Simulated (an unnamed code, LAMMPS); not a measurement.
# How settings change the result for Mg2+ triflate in trimethyl phosphate and diglyme at 440 K (131 atoms), part 2 of 3

Aim: see how far forces, energy, pressure and gap of Mg2+ triflate in trimethyl phosphate and diglyme at 440 K (131 atoms) move when the settings change, and what each change costs. A setting counts as converged where the r.m.s. difference of forces stays under 1 % of the r.m.s. force.

unnamed code; Kohn-Sham DFT, PBE+D3(BJ), PAW (set soft_2), plane waves.

The cell: 26 C, 28 O, 64 H, 4 P, 2 S, 6 F and 1 Mg. The network of contacts between molecules at the start is that of the classical potential that made the cell. The density was typed from a rule of thumb and may lie off the real one at this temperature. Sampling is at Γ alone, for a cell whose shortest periodic width is 12 Å.

So far. Step 4 (RPW86 exchange with PBE correlation+rVV10): Forces differ from the reference by 133 meV/Å r.m.s., 13 % of their size; the pressure by +0.66 GPa and the gap by -0.18 eV. It took 37 s and 11 cycles; the reference's time can't be set against it, since the two runs asked for unlike analyses.

**5. Support functions low**

With localised support functions most steps grow linearly with size, though the diagonalisation grows faster unless the density matrix is cut; this run measures error and cost at this size.

This step: Kohn-Sham DFT, PBE+D3(BJ), PAW (set soft_2), localised support functions (low) (unnamed code).

input.yaml reads:

```yaml
crystal:
  lattice:
    - [11.9432, 0.0, 0.0]
    - [0.0, 11.9432, 0.0]
    - [0.0, 0.0, 11.9432]
  atoms:
    [... the 131 atom lines of step 3 ...]
kpoints:
  mp_grid: { grid: [1, 1, 1] }
hamiltonian:
  xc: pbe
  dispersion: d3bj
scf:
  occupations: { method: fermi_dirac, width: 0.05 }
  eigensolver: { kind: { support_functions: { accuracy: low } } }
  max_iter: 150
output:
  forces: true
  stress: true
  populations: true
  dos:
    method: { smearing: { sigma: 0.1 } }
    de: 0.1
    projected: { site_lists: { C: [C], F: [F], H: [H], Mg: [Mg], O: [O] } }
  eigenvalues: true
```

Command:

```console
$ dft run input.yaml --threads 4 --pin off --max-ram 8192MiB --backend cpu --events-out ev --progress --plain --runs-dir out
```

Numbers of over 12 decimals in the logs are rounded to 6 here.

Output:

```text
Warning: scf.eigensolver.kind.support_functions: disabling space-group detection — the functions' gradient is summed over unrotated k-points, so no spatial operation reduces the k-mesh or symmetrises the density; time reversal is kept, so that k and −k are solved as one point where they differ and the mesh holds both, and exact exchange and, on two spinor components, a DFT+U term hold to it where the run has them: [...]
settings of this run that can trade accuracy for cost: scf.eigensolver.kind.support_functions; scf.eigensolver.kind.support_functions.accuracy: low [...]
[...]
Crystal: 131 atoms, lattice volume = 1703.578 Å³
Basis set: ecut = 420 eV, 33371 PW (Γ), exchange–correlation on 180×180×180 points (8 copies of the dense FFT grid, shifted against one another)
Bands: 252, of which v1, the nominal top of the filled ones, is band 210 counted from 1 (209 counted from 0)
Symmetry: 1 space group operations
k-points: 1
[...]
SCF iter   1: F=—  HF=-35130.666799 eV  |F-HF|=—  |Δ(HF+E_count)|=         —  Δρ=2.25e-1  dr2=2.17e3  ethr=1.00e-1
[...]
SCF iter  15: F=—  HF=-35029.854337 eV  |F-HF|=—  |Δ(HF+E_count)|=   3.36e-3  Δρ=9.41e-6  dr2=2.16e-6  ethr=1.66e-9  κ⁻¹=4.5e-5(r=7)
SCF iter  16: F=-35029.858802 eV  HF=-35029.858803 eV  |F-HF|=7.62e-7  |Δ(HF+E_count)|=   4.47e-3  Δρ=1.08e-5  dr2=1.67e-6  ethr=5.14e-10
SCF 1 converged in 16 iterations: F = -35029.895482 eV  dr2 = 1.67e-6
[...]
output.dos: on the support functions the solved levels are converged up to 4.085 eV from the Fermi level, so that the curves end at 3.534 eV, below the run's highest bands: a larger scf.n_extra_bands or scf.max_iter (beside forces or a stress its default or more) can extend them
SCF converged after 16 iterations
Stability not checked: this state was not tested for a lower state beside it, because the mixer in use, unlike msr1, does not test its closes by its own steps (another_mixer; see scf.mixing.algorithm and scf.lower_state_search)
Free energy (F): -35029.895482 eV
[...]
Internal energy: -35029.895482 eV  (E = F + TS)
E sigma→0 (E₀):  -35029.895482 eV
Fermi energy:    1.331980 eV
[...]
Σ components = -35029.895482   (vs F -35029.895482, Δ=0.00e0)
--- Forces (eV/Å), atoms counted from 1 ---
  atom   1  C     -1.40713753     1.04985758     0.26790206
  atom   2  O      2.41895836    -0.18901155     0.83214729
  atom   3  C     -0.02370902    -1.97821212    -1.64254578
  atom   4  C     -3.96314102     2.66005367     1.74418928
[...]
atom 131  Mg    -0.10656891     0.55485622     0.39672861
  max |Σ_I F_I| component: 6.50e-3 eV/Å
--- Stress (GPa, compression-positive) ---
        1.311458      -0.253285       0.802403
       -0.253285       0.962129       0.037298
        0.802402       0.037299       1.254089
  P = ⅓ Tr σ = 1.1759 GPa (11.759 kbar)
--- Band table (eV) ---
[...]
--- Löwdin populations: 131 sites ---
  site symbol       q [e]
     0      C      4.2512
     1      O      6.3815
     2      C      4.0687
[...]
130     Mg      8.3768
  spilling = 0.015872 (of n_electrons = 420.000000)
[...]
```

It took 3.1 min on 4 threads of Arm Neoverse V2, shared host; peak memory 3.6 GiB; 12 min of CPU time.

The program notes that the band table was not solved further than the SCF left it and it switched symmetry off.

Keys that differ from the reference: support_functions.accuracy = "low" and scf.max_iter = 150.

Forces differ from the reference by 5.4 meV/Å r.m.s., 0.51 % of their size, within a tolerance of 1 %; the energy by -4.5 meV/atom and the pressure by -0.022 GPa. It took 3.1 min and 16 cycles; the reference's time can't be set against it, since the two runs asked for unlike analyses.

**6. Cutoff 500 eV**

The basis is enlarged, to see how much basis error the reference still holds. It goes from 420 to 500 eV.

This step: Kohn-Sham DFT, PBE+D3(BJ), PAW (set soft_2), plane waves (unnamed code).

input.yaml, the sections that differ from step 5:

```yaml
scf:
  occupations: { method: fermi_dirac, width: 0.05 }
output:
  forces: true
  stress: true
  populations: true
  dos:
    method: { smearing: { sigma: 0.15 } }
    de: 0.1
    projected: { site_lists: { C: [C], F: [F], H: [H], Mg: [Mg], O: [O] } }
  eigenvalues: true
basis:
  ecutwfc: "500 eV"
# crystal, kpoints, hamiltonian: as in step 5
```

Output:

```text
[...]
Crystal: 131 atoms, lattice volume = 1703.578 Å³
Basis set: ecut = 500 eV, 43387 PW (Γ), exchange–correlation on 180×180×180 points (8 copies of the dense FFT grid, shifted against one another)
Bands: 341, of which v1, the nominal top of the filled ones, is band 210 counted from 1 (209 counted from 0)
Symmetry: 1 space group operations
[...]
k-points: 1
[...]
SCF iter   1: F=—  HF=-35029.890925 eV  |F-HF|=—  |Δ(HF+E_count)|=         —  Δρ=5.10e-3  dr2=6.55e-1  ethr=1.77e-3  ⟨swp⟩=6.0  Hψ=1669  notcnv=0  defer=103
[...]
SCF iter  10: F=—  HF=-35029.694435 eV  |F-HF|=—  |Δ(HF+E_count)|=   2.38e-8  Δρ=2.86e-6  dr2=1.43e-7  ethr=1.58e-10  ⟨swp⟩=2.0  Hψ=400  notcnv=0  defer=124
SCF iter  11: F=-35029.694435 eV  HF=-35029.694435 eV  |F-HF|=1.46e-8  |Δ(HF+E_count)|=   2.73e-8  Δρ=1.14e-6  dr2=2.29e-8  ethr=2.38e-11  ⟨swp⟩=16.0  Hψ=2620  notcnv=0
SCF 1 converged in 11 iterations: F = -35029.694435 eV  dr2 = 2.29e-8
[...]
SCF converged after 11 iterations
Free energy (F): -35029.694435 eV
[...]
Internal energy: -35029.694435 eV  (E = F + TS)
E sigma→0 (E₀):  -35029.694435 eV
Fermi energy:    1.331876 eV
[...]
Σ components = -35029.694435   (vs F -35029.694435, Δ=0.00e0)
--- Forces (eV/Å), atoms counted from 1 ---
  atom   1  C     -1.40677037     1.04935714     0.26707226
  atom   2  O      2.41704017    -0.19018213     0.83074585
  atom   3  C     -0.02266955    -1.97747619    -1.64251031
  atom   4  C     -3.96357087     2.65955886     1.74384696
[...]
atom 131  Mg    -0.10705467     0.55456391     0.39670391
  max |Σ_I F_I| component: 4.40e-5 eV/Å
--- Stress (GPa, compression-positive) ---
        1.321031      -0.253959       0.801868
       -0.253959       0.970900       0.036396
        0.801867       0.036397       1.260433
  P = ⅓ Tr σ = 1.1841 GPa (11.841 kbar)
--- Band table (eV) ---
[...]
--- Löwdin populations: 131 sites ---
  site symbol       q [e]
     0      C      4.2511
     1      O      6.3813
     2      C      4.0686
[...]
130     Mg      8.3769
  spilling = 0.015878 (of n_electrons = 420.000000)
```

It took 29 s on 4 threads; peak memory 2.6 GiB.

Forces differ from the reference by 4.0 meV/Å r.m.s., 0.38 % of their size, within a tolerance of 1 %; the energy by -2.9 meV/atom.

**7. Functional RPBE+D3(BJ)**

This functional strengthens the gradient correction of exchange, which tends to weaken binding against PBE. Besides, the parameters of the dispersion term change with the functional.

This step: Kohn-Sham DFT, RPBE+D3(BJ), PAW (set soft_2), plane waves (unnamed code).

input.yaml, the sections that differ from step 6:

```yaml
hamiltonian:
  xc: rpbe
  dispersion: d3bj
output:
  forces: true
  stress: true
  populations: true
  dos:
    method: { smearing: { sigma: 0.08 } }
    de: 0.1
    projected: { site_lists: { C: [C], F: [F], H: [H], Mg: [Mg], O: [O] } }
  eigenvalues: true
# crystal, kpoints, scf: as in step 6
# basis: removed
```

Output:

```text
[...]
Crystal: 131 atoms, lattice volume = 1703.578 Å³
Basis set: ecut = 420 eV, 33371 PW (Γ), exchange–correlation on 160×160×160 points (8 copies of the dense FFT grid, shifted against one another)
Bands: 341, of which v1, the nominal top of the filled ones, is band 210 counted from 1 (209 counted from 0)
Symmetry: 1 space group operations
[...]
k-points: 1
[...]
SCF iter   1: F=—  HF=-35170.938446 eV  |F-HF|=—  |Δ(HF+E_count)|=         —  Δρ=6.03e-3  dr2=7.58e-1  ethr=1.77e-3  ⟨swp⟩=6.0  Hψ=1669  notcnv=0  defer=99
[...]
SCF iter  10: F=—  HF=-35170.686438 eV  |F-HF|=—  |Δ(HF+E_count)|=   2.70e-8  Δρ=3.03e-6  dr2=1.46e-7  ethr=2.38e-11  ⟨swp⟩=16.0  Hψ=2657  notcnv=0
SCF iter  11: F=-35170.686438 eV  HF=-35170.686438 eV  |F-HF|=9.18e-9  |Δ(HF+E_count)|=   1.91e-8  Δρ=9.90e-7  dr2=1.82e-8  ethr=2.38e-11  ⟨swp⟩=5.0  Hψ=1242  notcnv=0
SCF 1 converged in 11 iterations: F = -35170.686438 eV  dr2 = 1.82e-8
[...]
SCF converged after 11 iterations
Free energy (F): -35170.686438 eV
[...]
Internal energy: -35170.686438 eV  (E = F + TS)
E sigma→0 (E₀):  -35170.686438 eV
Fermi energy:    1.381828 eV
[...]
Σ components = -35170.686438   (vs F -35170.686438, Δ=0.00e0)
--- Forces (eV/Å), atoms counted from 1 ---
  atom   1  C     -1.43861986     1.16297235     0.36353200
  atom   2  O      2.35738000    -0.28053292     0.72115885
  atom   3  C      0.03595292    -2.13538986    -1.57518501
  atom   4  C     -3.94551044     2.70898464     1.55882058
[...]
atom 131  Mg    -0.07214890     0.50198149     0.46614355
  max |Σ_I F_I| component: 8.39e-5 eV/Å
--- Stress (GPa, compression-positive) ---
        1.552940      -0.236050       0.878222
       -0.236050       1.331321       0.049888
        0.878221       0.049889       1.524738
  P = ⅓ Tr σ = 1.4697 GPa (14.697 kbar)
--- Band table (eV) ---
[...]
--- Löwdin populations: 131 sites ---
  site symbol       q [e]
     0      C      4.2367
     1      O      6.3850
     2      C      4.0592
[...]
130     Mg      8.3653
  spilling = 0.016143 (of n_electrons = 420.000000)
```

Wall time 25 s (4 threads); peak memory 2 GiB.

Forces differ from the reference by 85 meV/Å r.m.s., 8.0 % of their size; the pressure by +0.27 GPa and the gap by -0.064 eV.

**8. Another setting: scf.convergence.dr2_threshold = 1e-11**

Changed here: scf.convergence.dr2_threshold = 1e-11.

This step: Kohn-Sham DFT, PBE+D3(BJ), PAW (set soft_2), plane waves (unnamed code).

input.yaml, the sections that differ from step 7:

```yaml
hamiltonian:
  xc: pbe
  dispersion: d3bj
scf:
  occupations: { method: fermi_dirac, width: 0.05 }
  convergence: { dr2_threshold: 1.0e-11 }
output:
  forces: true
  stress: true
  populations: true
  dos:
    method: { smearing: { sigma: 0.1 } }
    de: 0.1
    projected: { site_lists: { C: [C], F: [F], H: [H], Mg: [Mg], O: [O] } }
  eigenvalues: true
# crystal, kpoints: as in step 7
```

Output:

```text
[...]
Crystal: 131 atoms, lattice volume = 1703.578 Å³
Basis set: ecut = 420 eV, 33371 PW (Γ), exchange–correlation on 160×160×160 points (8 copies of the dense FFT grid, shifted against one another)
Bands: 341, of which v1, the nominal top of the filled ones, is band 210 counted from 1 (209 counted from 0)
Symmetry: 1 space group operations
[...]
k-points: 1
[...]
SCF iter   1: F=—  HF=-35029.508075 eV  |F-HF|=—  |Δ(HF+E_count)|=         —  Δρ=5.01e-3  dr2=6.50e-1  ethr=1.77e-3  ⟨swp⟩=6.0  Hψ=1669  notcnv=0  defer=103
[...]
SCF iter  15: F=—  HF=-35029.309783 eV  |F-HF|=—  |Δ(HF+E_count)|=  1.46e-11  Δρ=4.51e-8  dr2=3.19e-11  ethr=1.00e-12  ⟨swp⟩=2.0  Hψ=218  notcnv=0  defer=124
SCF iter  16: F=-35029.309783 eV  HF=-35029.309783 eV  |F-HF|=2.91e-11  |Δ(HF+E_count)|=  2.91e-11  Δρ=1.88e-8  dr2=5.13e-12  ethr=1.00e-12  ⟨swp⟩=19.0  Hψ=2917  notcnv=0
SCF 1 converged in 16 iterations: F = -35029.309783 eV  dr2 = 5.13e-12
[...]
SCF converged after 16 iterations
Free energy (F): -35029.309783 eV
[...]
Internal energy: -35029.309783 eV  (E = F + TS)
E sigma→0 (E₀):  -35029.309783 eV
Fermi energy:    1.332142 eV
[...]
Σ components = -35029.309783   (vs F -35029.309783, Δ=0.00e0)
--- Forces (eV/Å), atoms counted from 1 ---
  atom   1  C     -1.40389802     1.04418418     0.26139686
  atom   2  O      2.41915193    -0.19136521     0.83093875
  atom   3  C     -0.02792522    -1.96724208    -1.64677850
  atom   4  C     -3.96857199     2.65788471     1.75376422
[...]
atom 131  Mg    -0.10715891     0.55444423     0.39683321
  max |Σ_I F_I| component: 1.29e-5 eV/Å
--- Stress (GPa, compression-positive) ---
        1.335834      -0.254591       0.799677
       -0.254591       0.983111       0.034152
        0.799676       0.034153       1.273558
  P = ⅓ Tr σ = 1.1975 GPa (11.975 kbar)
--- Band table (eV) ---
[...]
--- Löwdin populations: 131 sites ---
  site symbol       q [e]
     0      C      4.2512
     1      O      6.3819
     2      C      4.0686
[...]
130     Mg      8.3767
  spilling = 0.015855 (of n_electrons = 420.000000)
```

The job ended after 28 s (4 threads; peak memory 2 GiB; 1.8 min of CPU time).

Forces differ from the reference by 0.011 meV/Å r.m.s., 0.001 % of their size, well within a tolerance of 1 %.

**9. The ladder side by side**

Each row is set against the plane-wave reference (Kohn-Sham DFT, PBE+D3(BJ), PAW (set soft_2), plane waves; r.m.s. force component 1.06 eV/Å). Energies are set beside the reference only for runs with its functional, potentials and electron count. The program adds a Pulay correction for the finite basis to its stress, so pressure follows the cutoff otherwise than in a code without one. Times are for 4 threads of Arm Neoverse V2, shared host. The reference's time includes ELF and grids, which some other runs skip.

```csv
run,"Δ force, r.m.s. (meV/Å)",share of r.m.s. force (%),Δ energy (meV/atom),Δ pressure (GPa),Δ gap (eV),cycles,time,host memory (GiB)
reference,-,-,-,-,-,11,24 s,2.0
rPW86 exchange with PBE correlation+rVV10,133,12.6,-,0.662,-0.181,11,37 s,2.6
support functions low,5.41,0.512,-4.47,-0.0216,-3.0e-4,16,3.1 min,3.6
cutoff 500 eV,4.04,0.382,-2.94,-0.0134,0.0011,11,29 s,2.6
functional RPBE+D3(BJ),84.9,8.04,-,0.272,-0.064,11,25 s,2.0
scf.convergence.dr2_threshold = 1e-11,0.011,0.001,0,0,0,16,28 s,2.0
```

**10. The reference in detail**

With the settings judged, the reference run is read for its physics.

Neighbours are counted within 1.34 Å (H-C), 1.73 Å (O-C), 2.08 Å (O-P), 1.88 Å (O-S), 2.62 Å (O-Mg), 1.85 Å (C-C), 1.62 Å (C-F), 2.21 Å (C-S).

Length of the force by element and coordination:

| element | coordination | atoms | mean length of the force (eV/Å) | spread | least | most |
| --- | --- | --- | --- | --- | --- | --- |
| C | all | 26 | 2.24 | 1.03 | 0.863 | 5.09 |
| F | all | 6 | 0.600 | 0.261 | 0.117 | 1.01 |
| H | all | 64 | 1.23 | 0.769 | 0.179 | 4.34 |
| Mg | all | 1 | 0.690 | 0 | 0.690 | 0.690 |
| O | all | 28 | 1.65 | 0.771 | 0.414 | 3.58 |
| O | 1 | 6 | 1.53 | 0.640 | 0.598 | 2.58 |
| O | 2 | 20 | 1.65 | 0.812 | 0.414 | 3.58 |
| O | 3 | 2 | 1.95 | 0.610 | 1.34 | 2.56 |
| P | all | 4 | 2.62 | 0.288 | 2.34 | 3.06 |
| S | all | 2 | 3.29 | 0.0861 | 3.20 | 3.37 |

Löwdin charges by element and coordination (they lack the spilled electrons, 0.051 e an atom on average):

```csv
element,coordination,atoms,mean charge (e),spread,least,most
C,all,26,-0.111,0.233,-0.251,0.666
F,all,6,-0.222,0.0221,-0.254,-0.184
H,all,64,0.199,0.0215,0.148,0.240
Mg,all,1,1.62,0,1.62,1.62
O,all,28,-0.594,0.178,-0.871,-0.335
O,1,6,-0.782,0.0208,-0.816,-0.760
O,2,20,-0.559,0.165,-0.871,-0.335
O,3,2,-0.373,0.0085,-0.382,-0.365
P,all,4,2.13,0.0313,2.08,2.16
S,all,2,2.32,0.0246,2.30,2.35
```

Density of states as counts of states in windows of 1 eV (from the Fermi level), total and the larger projections:

```
from (eV)  to (eV)  total   O p   C p  H s   F p
      -10       -9   25.9   9.5   9.3  3.5   0.2
       -9       -8   39.1  13.8  13.6  5.5   2.8
       -8       -7   49.7  15.1  15.2  6.8   8.8
       -7       -6   29.4   5.1   8.3  4.5  10.0
       -6       -5   37.3  18.3   9.1  6.4   0.5
       -5       -4   43.9  28.4   6.6  5.9   0.6
       -4       -3   24.2  18.9   1.8  2.1   0.3
       -3       -2   11.9   9.7   0.6  1.3   0.0
       -2       -1    0.1   0.1   0.0  0.0   0.0
       -1        1    0.0   0.0   0.0  0.0   0.0
        1        2    0.2   0.0   0.0  0.1   0.0
        2        3   16.2   1.1   2.9  3.3   0.2
        3        4   29.2   2.0   5.6  5.5   0.7
        4        5   37.9   2.9   7.0  7.0   0.4
```

Between -26 and -10 eV lie 139 more states.

The stored curve holds about 400 of the 420 electrons; the rest, give or take the few that broadening carries across the Fermi level, lie in deeper levels below its range.

Not all projections were asked for or kept, so they needn't add up to the total.

The levels nearest the highest filled one (over half full), pooled over k-points and spins:

```csv
level less the highest filled one (eV),occupation
-0.670,2
-0.619,2
-0.565,2
-0.434,2
-0.387,2
0,2
4.32,0
4.54,0
4.78,0
4.86,0
4.92,0
4.98,0
```

Valence density in the ac plane at fractional y = 0.071, with atoms of O and C and H and F and S within 0.2 Å of it. It is the smooth field of the valence electrons, not physical close to the nuclei.

Ten steps, logarithmic in the rise over the least value, from '0' (0.00 × 1e0 e/Å³) to '9' (7.88 × 1e0 e/Å³), each cell a mean:
```
5677521111100111100000000001245665
2333211111101233310000000012456654
1111110000011344320000000012466653
1001100000001223210000000112345542
0000000000111111000000012343322221
0000000012455310000000014665432100
0000001114899630000000012444433100
0000000014899630000000001122232100
0000000002455310000000000000111000
3210000000111000000000000000000012
6531000000000000000000000000000135
7531011110000000000000000000000246
6532234432000000000000000000112356
6644456763111221110000000001256666
6665567753113443210000000001478865
3554455432124664200000000001256643
2355553210012442100000000000012211
1245542101111111000000000000000000
1234321123332110110000000000000000
0122211246764211222210000000000000
0011111247764212344311111000000110
2223211234543111344311111000002333
5677521111111001122100000000013565
6799631111000000000000000000124666
```
Columns run along a (11.9 Å), rows up along c (11.9 Å). Atoms in or near the plane, at fractional coordinates: O at (0.07, 0.01), C at (0.96, 0.01), C at (0.89, 0.91), H at (0.75, 0.76), H at (0.40, 0.34), F at (0.34, 0.70), S at (0.11, 0.34), C at (0.99, 0.43).

Electrostatic potential energy in the ac plane at fractional y = 0.071, with atoms of O and C and H and F and S within 0.2 Å of it. With pseudopotentials it is smooth inside the atoms' cores, unlike the true potential.

Ten even steps from '0' (-38 eV) to '9' (6 eV), each cell a mean:
```
6423799999999999999999999999876422
8888999999999999999999999999720158
9999999999999999999999999999720158
9999999999999999999999999999875689
9999999999999999999999998788888999
9999999999878999999999997037789999
9999999998200699999999998678888999
9999999998200699999999999999988999
9999999999978999999999999999999999
9999999999999999999999999999999999
5799999999999999999999999999999996
2689999999999999999999999999999884
1588999899999999999999999999998741
0266774369999999999999999999985410
3530023379998778999999999999940132
7500104899997128999999999999975688
8730026899998678999999999999999999
9876678999999999999999999999999999
9998899999999999999999999999999999
9999999985468989999999999999999999
9999888873248989988999999999999999
9999887788789999989999999999999888
6534788889999999999999999999998522
2100489999999999999999999999987100
```
Columns run along a (11.9 Å; values clipped at the 3rd and 97th percentile), rows up along c (11.9 Å). Atoms in or near the plane, at fractional coordinates: O at (0.07, 0.01), C at (0.96, 0.01), C at (0.89, 0.91), H at (0.75, 0.76), H at (0.40, 0.34), F at (0.34, 0.70), S at (0.11, 0.34), C at (0.99, 0.43).

Mean Löwdin charges: C -0.11, F -0.22, H +0.20, Mg +1.62, O -0.59, P +2.13 e (they miss 1.6 % of the electrons, so they add up to more than the cell's charge).

(Continued in part 3 of 3.)

[Logs are printed without paths, hosts, clocks, repeated set-up lines and the standing remarks that a program may print on its own settings, such as how far it seeks lower states.]

[Hosts, paths, dates, database ids (printed as entryN), source tags and the programs' standing remarks are cut or masked in the printed files.]
